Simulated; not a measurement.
# Residual resistivity of an alloy: Nb(100) with 4 layers of random Nb-Au, 2x2

Wanted: resistance against the alloy's length, first Nb(100) with 4 layers of random Nb-Au, 2x2.

Calculated with an electronic-structure code; plane-wave DFT, PBE, PAW files; ballistic transport by layer matching (Landauer), zero bias; PAW set soft_1.

## Step 1: The structure

The cell holds 56 atoms: 44 Nb and 12 Au. Cell: a = 6.613 Å, b = 6.613 Å, c = 23.144 Å, α = 90.0°, β = 90.0°, γ = 90.0°. It derives from Nb. Regions: lead, 40 atoms (40 Nb); scattering region, 16 atoms (12 Au and 4 Nb). The structure is stacked along c, and the current runs across the ab planes.

## Step 2: With 4 alloy layers

In 4 layers a share of 0.75 of the sites is given to Au at random. The layers about the cell's end stay perfect and serve as the lead. Energies from -0.05 to 0.05 eV in steps of 0.05 eV are too few for the program's thermal sum, so it prints no conductance; for a metal the transmission near the Fermi level serves, at a fraction of the cost.

h

File input.yaml:

```yaml
crystal:
  lattice:
    - [6.6126, 0.0, 0.0]
    - [0.0, 6.6126, 0.0]
    - [0.0, 0.0, 23.1441]
  atoms:
    - { symbol: Nb, position: [0.0, 0.0, 0.0357142857] }
    - { symbol: Nb, position: [0.0, 0.5, 0.0357142857] }
    - { symbol: Nb, position: [0.5, 0.0, 0.0357142857] }
    - { symbol: Nb, position: [0.5, 0.5, 0.0357142857] }
    - { symbol: Nb, position: [0.25, 0.25, 0.1071428571] }
    - { symbol: Nb, position: [0.25, 0.75, 0.1071428571] }
    - { symbol: Nb, position: [0.75, 0.25, 0.1071428571] }
    - { symbol: Nb, position: [0.75, 0.75, 0.1071428571] }
    - { symbol: Nb, position: [0.0, 0.0, 0.1785714286] }
    - { symbol: Nb, position: [0.0, 0.5, 0.1785714286] }
    - { symbol: Nb, position: [0.5, 0.0, 0.1785714286] }
    - { symbol: Nb, position: [0.5, 0.5, 0.1785714286] }
    - { symbol: Nb, position: [0.25, 0.25, 0.25] }
    - { symbol: Nb, position: [0.25, 0.75, 0.25] }
    - { symbol: Nb, position: [0.75, 0.25, 0.25] }
    - { symbol: Nb, position: [0.75, 0.75, 0.25] }
    - { symbol: Nb, position: [0.0, 0.0, 0.3214285714] }
    - { symbol: Nb, position: [0.0, 0.5, 0.3214285714] }
    - { symbol: Nb, position: [0.5, 0.0, 0.3214285714] }
    - { symbol: Nb, position: [0.5, 0.5, 0.3214285714] }
    - { symbol: Au, position: [0.25, 0.25, 0.3928571429] }
    - { symbol: Nb, position: [0.25, 0.75, 0.3928571429] }
    - { symbol: Au, position: [0.75, 0.25, 0.3928571429] }
    - { symbol: Au, position: [0.75, 0.75, 0.3928571429] }
    - { symbol: Au, position: [0.0, 0.0, 0.4642857143] }
    - { symbol: Nb, position: [0.0, 0.5, 0.4642857143] }
    - { symbol: Au, position: [0.5, 0.0, 0.4642857143] }
    - { symbol: Au, position: [0.5, 0.5, 0.4642857143] }
    - { symbol: Au, position: [0.25, 0.25, 0.5357142857] }
    - { symbol: Au, position: [0.25, 0.75, 0.5357142857] }
    - { symbol: Nb, position: [0.75, 0.25, 0.5357142857] }
    - { symbol: Au, position: [0.75, 0.75, 0.5357142857] }
    - { symbol: Au, position: [0.0, 0.0, 0.6071428571] }
    - { symbol: Au, position: [0.0, 0.5, 0.6071428571] }
    - { symbol: Nb, position: [0.5, 0.0, 0.6071428571] }
    - { symbol: Au, position: [0.5, 0.5, 0.6071428571] }
    - { symbol: Nb, position: [0.25, 0.25, 0.6785714286] }
    - { symbol: Nb, position: [0.25, 0.75, 0.6785714286] }
    - { symbol: Nb, position: [0.75, 0.25, 0.6785714286] }
    - { symbol: Nb, position: [0.75, 0.75, 0.6785714286] }
    - { symbol: Nb, position: [0.0, 0.0, 0.75] }
    - { symbol: Nb, position: [0.0, 0.5, 0.75] }
    - { symbol: Nb, position: [0.5, 0.0, 0.75] }
    - { symbol: Nb, position: [0.5, 0.5, 0.75] }
    - { symbol: Nb, position: [0.25, 0.25, 0.8214285714] }
    - { symbol: Nb, position: [0.25, 0.75, 0.8214285714] }
    - { symbol: Nb, position: [0.75, 0.25, 0.8214285714] }
    - { symbol: Nb, position: [0.75, 0.75, 0.8214285714] }
    - { symbol: Nb, position: [0.0, 0.0, 0.8928571429] }
    - { symbol: Nb, position: [0.0, 0.5, 0.8928571429] }
    - { symbol: Nb, position: [0.5, 0.0, 0.8928571429] }
    - { symbol: Nb, position: [0.5, 0.5, 0.8928571429] }
    - { symbol: Nb, position: [0.25, 0.25, 0.9642857143] }
    - { symbol: Nb, position: [0.25, 0.75, 0.9642857143] }
    - { symbol: Nb, position: [0.75, 0.25, 0.9642857143] }
    - { symbol: Nb, position: [0.75, 0.75, 0.9642857143] }
kpoints:
  mp_grid: { grid: [4, 4, 1] }
hamiltonian:
  xc: pbe
  pseudopotentials: { kind: paw, paw: { folder: soft_1 } }
scf:
  occupations: { method: fermi_dirac, width: 0.1 }
output:
  transmission: { leads: [[0, 4]], kmesh: [8, 8], e_range: [-0.05, 0.05], de: 0.05 }
  write_potential: true
  write_density: true
  volumetric_format: npy
```

Started as:

```sh
dft run input.yaml --threads 4 --pin off --max-ram 15360MiB --backend cpu --events-out ev --progress --plain --runs-dir out
```

Numbers of over 12 decimals in the logs are rounded to 6 here.

What it wrote:

```text
Engine: dft, aarch64-unknown-linux-gnu
Pseudopotentials: kind: paw
Pseudopotential: Nb, paw, valence charge 13, recommended cutoff 420 eV (normal), soft_1/Nb.paw
Pseudopotential: Au, paw, valence charge 19, recommended cutoff 420 eV (normal), soft_1/Au.paw
Functional definition: PBE
  parameter kappa = 0.804
  parameter beta = 0.066725
  exchange = pbe_x(kappa = kappa, mu = beta*pi^2/3)
  correlation = pbe_c(beta = beta)
Crystal: 56 atoms, lattice volume = 1012.010 Å³
Basis set: ecut = 420 eV, 19757 PW (Γ)
Bands: 480, of which v1, the nominal top of the filled ones, is band 400 counted from 1 (399 counted from 0)
Symmetry: 4 space group operations
Space group: C2/m (ITA 12), of the structure as read, at distance tolerance 1.0e-4 Å
k-points: 7 of 16
Non-local potential: Nb, projectors of the file, l = 0: 3, l = 1: 2, l = 2: 2, l = 3: 1
Non-local potential: Au, projectors of the file, l = 0: 3, l = 1: 2, l = 2: 2, l = 3: 1
PAW form: soft (Blöchl's): semilocal exchange-correlation on the pseudo side does not see the compensation charge
PAW one-centre angular grid: Nb, 590 points (default); XC on 64 Gauss nodes
PAW one-centre angular grid: Au, 590 points (default); XC on 64 Gauss nodes
Initial density: superposition of atomic densities (chi_scale 0.1, normalization cell, long waves of neutral atoms (reshape's long-wave potential 26.18 eV rms, cloud 3.00 Å wide))
Initial wavefunctions: pseudopotential atomic-orbital guess
Functional: x = pbe(κ = 0.804, μ = 0.219515), c = pbe(β = 0.066725)
SCF iter   1: F=—  HF=-358650.114961 eV  |F-HF|=—  |Δ(HF+E_count)|=         —  Δρ=4.51e-1  dr2=4.26e4  ethr=3.10e-3  ⟨swp⟩=6.0  Hψ=11400  notcnv=0
preconditioner: auto → Kerker (q_TF=auto, 2.623 Å⁻¹)  [metal: Δε(μ)=0.005 eV  Ē_g=4.669 eV  σ=0.100 eV  W_gap=0.01  n_scr=302 (ndim 8)  ℏωp=21.9 eV  f_vac=0.000  D(μ)=67.47/eV (n_scr^D=740)]
SCF iter   2: F=—  HF=-358197.985653 eV  |F-HF|=—  |Δ(HF+E_count)|=    4.52e2  Δρ=1.48e-1  dr2=3.29e3  ethr=3.10e-3  ⟨swp⟩=7.7  Hψ=13778  notcnv=0  defer=1
SCF iter   3: F=—  HF=-358142.871297 eV  |F-HF|=—  |Δ(HF+E_count)|=    5.51e1  Δρ=5.85e-2  dr2=1.02e3  ethr=3.10e-3  ⟨swp⟩=7.9  Hψ=12106  notcnv=0
SCF iter   4: F=—  HF=-358125.060574 eV  |F-HF|=—  |Δ(HF+E_count)|=    1.78e1  Δρ=3.14e-2  dr2=1.34e2  ethr=3.10e-3  ⟨swp⟩=6.7  Hψ=10742  notcnv=0  defer=9
SCF iter   5: F=—  HF=-358120.254562 eV  |F-HF|=—  |Δ(HF+E_count)|=    4.81e0  Δρ=1.52e-2  dr2=3.30e1  ethr=3.10e-3  ⟨swp⟩=4.4  Hψ=4590  notcnv=0  defer=9
SCF iter   6: F=—  HF=-358118.302442 eV  |F-HF|=—  |Δ(HF+E_count)|=    1.95e0  Δρ=5.30e-3  dr2=2.35e0  ethr=3.10e-3  ⟨swp⟩=4.3  Hψ=5042  notcnv=0  defer=11
SCF iter   7: F=—  HF=-358118.242317 eV  |F-HF|=—  |Δ(HF+E_count)|=   6.01e-2  Δρ=2.93e-3  dr2=6.75e-1  ethr=2.94e-4  ⟨swp⟩=4.9  Hψ=4734  notcnv=0  defer=13
SCF iter   8: F=—  HF=-358118.197983 eV  |F-HF|=—  |Δ(HF+E_count)|=   4.43e-2  Δρ=1.09e-3  dr2=9.41e-2  ethr=8.44e-5  ⟨swp⟩=2.0  Hψ=3591  notcnv=0  defer=12
SCF iter   9: F=—  HF=-358118.193534 eV  |F-HF|=—  |Δ(HF+E_count)|=   4.45e-3  Δρ=2.79e-4  dr2=4.44e-3  ethr=1.18e-5  ⟨swp⟩=1.9  Hψ=3804  notcnv=0  defer=13
SCF iter  10: F=—  HF=-358118.193311 eV  |F-HF|=—  |Δ(HF+E_count)|=   2.24e-4  Δρ=5.22e-5  dr2=5.56e-5  ethr=5.56e-7  ⟨swp⟩=2.0  Hψ=4727  notcnv=0  defer=13
SCF iter  11: F=—  HF=-358118.192745 eV  |F-HF|=—  |Δ(HF+E_count)|=   5.66e-4  Δρ=1.10e-5  dr2=2.08e-6  ethr=6.95e-9  ⟨swp⟩=2.1  Hψ=6295  notcnv=0  defer=14
SCF iter  12: F=—  HF=-358118.192745 eV  |F-HF|=—  |Δ(HF+E_count)|=   1.50e-8  Δρ=2.53e-6  dr2=2.28e-7  ethr=2.60e-10  ⟨swp⟩=2.0  Hψ=6093  notcnv=0  defer=14
SCF iter  13: F=-358118.192745 eV  HF=-358118.192745 eV  |F-HF|=1.36e-8  |Δ(HF+E_count)|=   9.02e-9  Δρ=7.05e-7  dr2=1.68e-8  ethr=1.25e-11  ⟨swp⟩=13.4  Hψ=12954  notcnv=0
SCF 1 converged in 13 iterations: F = -358118.192745 eV  dr2 = 1.68e-8
  greatest PAW one-centre occupation: 1.000 electrons in one spin orbital (limit 2), on the Au atom at site 35 (counted from 0), in its partial waves of l = 0
transmission: 90 of 882 steps passed
transmission: 180 of 882 steps passed
[...]
transmission: 882 of 882 steps passed
SCF converged after 13 iterations
Free energy (F): -358118.192745 eV
Harris-Foulkes:  -358118.192745 eV  (|F-HF|=1.36e-8)
Internal energy: -358116.191825 eV  (E = F + TS)
E sigma→0 (E₀):  -358117.192285 eV
Entropy (-TS):   -2.000920 eV (-35.731 meV/atom)
Fermi energy:    18.227736 eV
--- Per-component energies (eV) ---
  E_band       = -5942.588495
  E_kinetic    = 23326.397710
  E_local      = -72574.346789  (includes V_loc(G=0)·N_el)
  E_nonlocal   = 5329.652425
  E_hartree    = 29929.598251
  E_xc         = -9878.671027
  E_vxc        = -11970.765824  (∫ρ·V_xc dr)
  E_paw        = -252379.831165  (= ΣΔE_a)
  E_vpaw       = -9912.724262  (= ΣTr[D̂ρ^β])
  E_aug_tail   = 0.021072  (compensation charges beyond the density's cutoff)
  E_ewald      = -81869.012303
  E_smearing   = -2.000920  (= −TS)
  E_closure    = 0.000000  (closes the sum)
  Σ components = -358118.192745   (vs F -358118.192745, Δ=0.00e0)
--- Band table (eV; the first three rows and the last of 7) ---
  k-point 0: bands = [... 396 lower, 18.5632, 18.5846, 18.5900, 18.6140, 18.6242, 18.6598, 18.6825, 18.6922, ... 76 higher]
  k-point 1: bands = [... 396 lower, 18.3418, 18.3619, 18.4028, 18.4492, 18.4760, 18.4977, 18.5525, 18.5568, ... 76 higher]
  k-point 2: bands = [... 396 lower, 18.1396, 18.1548, 18.1600, 18.1990, 18.2141, 18.2215, 18.2659, 18.2887, ... 76 higher]
  k-point 6: bands = [... 396 lower, 17.5944, 17.6234, 17.6271, 17.6576, 17.6670, 17.7050, 17.7908, 17.8029, ... 76 higher]
--- Transmission ---
  basis      : 385 plane waves across, 42 finite elements along
  points     : 21, standing for a mesh of 8 x 8
  energies   : 3 from -0.050000 to 0.050000 eV about the Fermi level, 0.050000 eV apart; the leads are filled to 0.000000 eV, and channels, transmission and decay are at 0.000000 eV
  crystal 0  : Nb4, at the sites [0, 4], period 1.6531 Å, over 16.53 Å; its Hamiltonian steps by up to 23.9 meV
    offset         : up to 0.0000 Å between an atom of the period and one for which it stands
    channels       : 1.085938e1 a spin
    conductance    : none, the energies end too early or step too widely for 300 K: set another output.transmission.e_range or a lower de, or, where they end at an eighth of basis.ecutwfc, a higher one
  junction   : crystal 0 to crystal 0, 0.70 to 22.19 Å
    transmission   : 3.074582e0 a spin
    conductance    : none, the energies end too early or step too widely for 300 K: set another output.transmission.e_range or a lower de, or, where they end at an eighth of basis.ecutwfc, a higher one
```

It took 10 min on 4 threads of Arm Neoverse V2, shared host; peak memory 8.9 GiB.

This step gave:

| Item | Value |
| --- | --- |
| free energy | -358118.1927 eV |
| energy at zero smearing | -358117.1923 eV |
| Fermi energy | 18.23 eV |
| cell area | 43.73 Å² |
| transmission per spin nearest the Fermi level | 3.075 |
| open channels per spin nearest the Fermi level | 10.86 |
| step of the lead's potential | 23.9 meV |

Per spin. The transmission, zone mean by energy, zero at the Fermi level:

```
energy (eV)  transmission, zone mean
    -0.0500                     3.17
     0.0000                     3.07
     0.0500                     3.05
```

Per spin. The open channels, zone mean, lead by energy, zero at the Fermi level:

```
energy (eV)  open channels, zone mean, lead
    -0.0500                            11.7
     0.0000                            10.9
     0.0500                            10.2
```

Transmission over k1 and k2. At 0.0000 eV from the Fermi level.

Ten even steps from '0' (1.00) to '9' (4.62):
```
00357653
13688775
45879976
47899987
46799785
15778863
03567530
00144410
```
Columns: k1 (b1) from -0.5 to 0.375; rows upwards: k2 (b2) from -0.5 to 0.375.

Open channels over k1 and k2. At 0.0000 eV from the Fermi level.

Ten even steps from '0' (4.0) to '9' (14.0):
```
05599955
65689865
69877789
99977799
69877789
65689865
05599955
00669660
```
Columns: k1 (b1) from -0.5 to 0.375; rows upwards: k2 (b2) from -0.5 to 0.375.

Over the solved energies the transmission per spin lies between 3.05 and 3.17, out of 10.9 channels of the lead on average (up to 11.7).

## Step 3: With 8 alloy layers

In 8 layers a share of 0.75 of the sites is given to Au at random. A fresh draw is used; the growth of the resistance with length is what counts.

i

System of this step: Nb(100) with 8 layers of random Nb-Au, 2x2. The cell holds 72 atoms: 48 Nb and 24 Au. Its edges and angles: a = 6.613 Å, b = 6.613 Å, c = 29.757 Å, α = 90.0°, β = 90.0°, γ = 90.0°. It derives from Nb. Regions: lead, 40 atoms (40 Nb); scattering region, 32 atoms (8 Nb and 24 Au). The structure is stacked along c, and the current runs across the ab planes.

File input.yaml:

```yaml
crystal:
  lattice:
    - [6.6126, 0.0, 0.0]
    - [0.0, 6.6126, 0.0]
    - [0.0, 0.0, 29.7567]
  atoms:
    - { symbol: Nb, position: [0.0, 0.0, 0.0277777778] }
    - { symbol: Nb, position: [0.0, 0.5, 0.0277777778] }
    - { symbol: Nb, position: [0.5, 0.0, 0.0277777778] }
    - { symbol: Nb, position: [0.5, 0.5, 0.0277777778] }
    - { symbol: Nb, position: [0.25, 0.25, 0.0833333333] }
    - { symbol: Nb, position: [0.25, 0.75, 0.0833333333] }
    - { symbol: Nb, position: [0.75, 0.25, 0.0833333333] }
    - { symbol: Nb, position: [0.75, 0.75, 0.0833333333] }
    - { symbol: Nb, position: [0.0, 0.0, 0.1388888889] }
    - { symbol: Nb, position: [0.0, 0.5, 0.1388888889] }
    - { symbol: Nb, position: [0.5, 0.0, 0.1388888889] }
    - { symbol: Nb, position: [0.5, 0.5, 0.1388888889] }
    - { symbol: Nb, position: [0.25, 0.25, 0.1944444444] }
    - { symbol: Nb, position: [0.25, 0.75, 0.1944444444] }
    - { symbol: Nb, position: [0.75, 0.25, 0.1944444444] }
    - { symbol: Nb, position: [0.75, 0.75, 0.1944444444] }
    - { symbol: Nb, position: [0.0, 0.0, 0.25] }
    - { symbol: Nb, position: [0.0, 0.5, 0.25] }
    - { symbol: Nb, position: [0.5, 0.0, 0.25] }
    - { symbol: Nb, position: [0.5, 0.5, 0.25] }
    - { symbol: Nb, position: [0.25, 0.25, 0.3055555556] }
    - { symbol: Au, position: [0.25, 0.75, 0.3055555556] }
    - { symbol: Au, position: [0.75, 0.25, 0.3055555556] }
    - { symbol: Au, position: [0.75, 0.75, 0.3055555556] }
    - { symbol: Au, position: [0.0, 0.0, 0.3611111111] }
    - { symbol: Au, position: [0.0, 0.5, 0.3611111111] }
    - { symbol: Au, position: [0.5, 0.0, 0.3611111111] }
    - { symbol: Nb, position: [0.5, 0.5, 0.3611111111] }
    - { symbol: Au, position: [0.25, 0.25, 0.4166666667] }
    - { symbol: Au, position: [0.25, 0.75, 0.4166666667] }
    - { symbol: Au, position: [0.75, 0.25, 0.4166666667] }
    - { symbol: Nb, position: [0.75, 0.75, 0.4166666667] }
    - { symbol: Au, position: [0.0, 0.0, 0.4722222222] }
    - { symbol: Au, position: [0.0, 0.5, 0.4722222222] }
    - { symbol: Nb, position: [0.5, 0.0, 0.4722222222] }
    - { symbol: Au, position: [0.5, 0.5, 0.4722222222] }
    - { symbol: Au, position: [0.25, 0.25, 0.5277777778] }
    - { symbol: Au, position: [0.25, 0.75, 0.5277777778] }
    - { symbol: Au, position: [0.75, 0.25, 0.5277777778] }
    - { symbol: Au, position: [0.75, 0.75, 0.5277777778] }
    - { symbol: Nb, position: [0.0, 0.0, 0.5833333333] }
    - { symbol: Au, position: [0.0, 0.5, 0.5833333333] }
    - { symbol: Nb, position: [0.5, 0.0, 0.5833333333] }
    - { symbol: Au, position: [0.5, 0.5, 0.5833333333] }
    - { symbol: Au, position: [0.25, 0.25, 0.6388888889] }
    - { symbol: Au, position: [0.25, 0.75, 0.6388888889] }
    - { symbol: Au, position: [0.75, 0.25, 0.6388888889] }
    - { symbol: Au, position: [0.75, 0.75, 0.6388888889] }
    - { symbol: Au, position: [0.0, 0.0, 0.6944444444] }
    - { symbol: Au, position: [0.0, 0.5, 0.6944444444] }
    - { symbol: Nb, position: [0.5, 0.0, 0.6944444444] }
    - { symbol: Nb, position: [0.5, 0.5, 0.6944444444] }
    - { symbol: Nb, position: [0.25, 0.25, 0.75] }
    - { symbol: Nb, position: [0.25, 0.75, 0.75] }
    - { symbol: Nb, position: [0.75, 0.25, 0.75] }
    - { symbol: Nb, position: [0.75, 0.75, 0.75] }
    - { symbol: Nb, position: [0.0, 0.0, 0.8055555556] }
    - { symbol: Nb, position: [0.0, 0.5, 0.8055555556] }
    - { symbol: Nb, position: [0.5, 0.0, 0.8055555556] }
    - { symbol: Nb, position: [0.5, 0.5, 0.8055555556] }
    - { symbol: Nb, position: [0.25, 0.25, 0.8611111111] }
    - { symbol: Nb, position: [0.25, 0.75, 0.8611111111] }
    - { symbol: Nb, position: [0.75, 0.25, 0.8611111111] }
    - { symbol: Nb, position: [0.75, 0.75, 0.8611111111] }
    - { symbol: Nb, position: [0.0, 0.0, 0.9166666667] }
    - { symbol: Nb, position: [0.0, 0.5, 0.9166666667] }
    - { symbol: Nb, position: [0.5, 0.0, 0.9166666667] }
    - { symbol: Nb, position: [0.5, 0.5, 0.9166666667] }
    - { symbol: Nb, position: [0.25, 0.25, 0.9722222222] }
    - { symbol: Nb, position: [0.25, 0.75, 0.9722222222] }
    - { symbol: Nb, position: [0.75, 0.25, 0.9722222222] }
    - { symbol: Nb, position: [0.75, 0.75, 0.9722222222] }
kpoints:
  mp_grid: { grid: [4, 4, 1] }
hamiltonian:
  xc: pbe
  pseudopotentials: { kind: paw, paw: { folder: soft_1 } }
scf:
  occupations: { method: fermi_dirac, width: 0.1 }
output:
  transmission: { leads: [[0, 4]], kmesh: [8, 8], e_range: [-0.05, 0.05], de: 0.05 }
  write_potential: true
  write_density: true
  volumetric_format: npy
```

What it wrote:

```text
[...]
Crystal: 72 atoms, lattice volume = 1301.156 Å³
Basis set: ecut = 420 eV, 25467 PW (Γ)
Bands: 648, of which v1, the nominal top of the filled ones, is band 540 counted from 1 (539 counted from 0)
Symmetry: 1 space group operations
[...]
k-points: 10 of 16 (time reversal used)
[...]
SCF iter   1: F=—  HF=-534701.427619 eV  |F-HF|=—  |Δ(HF+E_count)|=         —  Δρ=4.41e-1  dr2=7.79e4  ethr=3.10e-3  ⟨swp⟩=5.1  Hψ=21457  notcnv=0
[...]
SCF iter  15: F=-534142.294460 eV  HF=-534142.294460 eV  |F-HF|=7.14e-8  |Δ(HF+E_count)|=   1.73e-8  Δρ=6.21e-7  dr2=7.44e-8  ethr=9.26e-12  ⟨swp⟩=10.7  Hψ=23968  notcnv=0
SCF 1 converged in 15 iterations: F = -534142.294460 eV  dr2 = 7.44e-8
[...]
transmission: 186 of 1802 steps passed
transmission: 363 of 1802 steps passed
[...]
transmission: 1802 of 1802 steps passed
SCF converged after 15 iterations
Free energy (F): -534142.294460 eV
[...]
Internal energy: -534139.879760 eV  (E = F + TS)
E sigma→0 (E₀):  -534141.087110 eV
Entropy (-TS):   -2.414700 eV (-33.537 meV/atom)
Fermi energy:    18.404538 eV
[...]
--- Band table (eV; the first three rows and the last of 10) ---
  k-point 0: bands = [... 536 lower, 18.6839, 18.6988, 18.7136, 18.7427, 18.7445, 18.7541, 18.7704, 18.8053, ... 104 higher]
  k-point 1: bands = [... 536 lower, 18.5050, 18.5231, 18.5632, 18.5883, 18.6161, 18.6596, 18.6626, 18.6883, ... 104 higher]
  k-point 2: bands = [... 536 lower, 18.3065, 18.3328, 18.3494, 18.3634, 18.3750, 18.3883, 18.3956, 18.4636, ... 104 higher]
  k-point 9: bands = [... 536 lower, 17.8706, 17.8901, 17.9334, 17.9841, 18.0011, 18.0383, 18.0581, 18.0671, ... 104 higher]
--- Transmission ---
  basis      : 385 plane waves across, 53 finite elements along
  points     : 34, standing for a mesh of 8 x 8
[...]
channels       : 1.085938e1 a spin
[...]
junction   : crystal 0 to crystal 0, 0.70 to 28.80 Å
    transmission   : 1.760453e0 a spin
[...]
```

The job ended after 29 min (4 threads; peak memory 9.4 GiB; 1.7 h of CPU time).

Numbers from this step:

| Item | Value |
| --- | --- |
| free energy | -534142.2945 eV |
| energy at zero smearing | -534141.0871 eV |
| Fermi energy | 18.40 eV |
| transmission per spin nearest the Fermi level | 1.760 |
| step of the lead's potential | 15.3 meV |

Per spin. The transmission, zone mean by energy, zero at the Fermi level:

```
energy (eV)  transmission, zone mean
    -0.0500                     1.80
     0.0000                     1.76
     0.0500                     1.68
```

Over the solved energies the transmission per spin lies between 1.68 and 1.80, out of 11.0 channels of the lead on average (up to 11.7).

(Part 1 of 2 ends here.)

[Logs are printed without paths, hosts, clocks, repeated set-up lines and the standing remarks that a program may print on its own settings, such as how far it seeks lower states.]

[Hosts, paths, dates, database ids (printed as entryN), source tags and the programs' standing remarks are cut or masked in the printed files.]
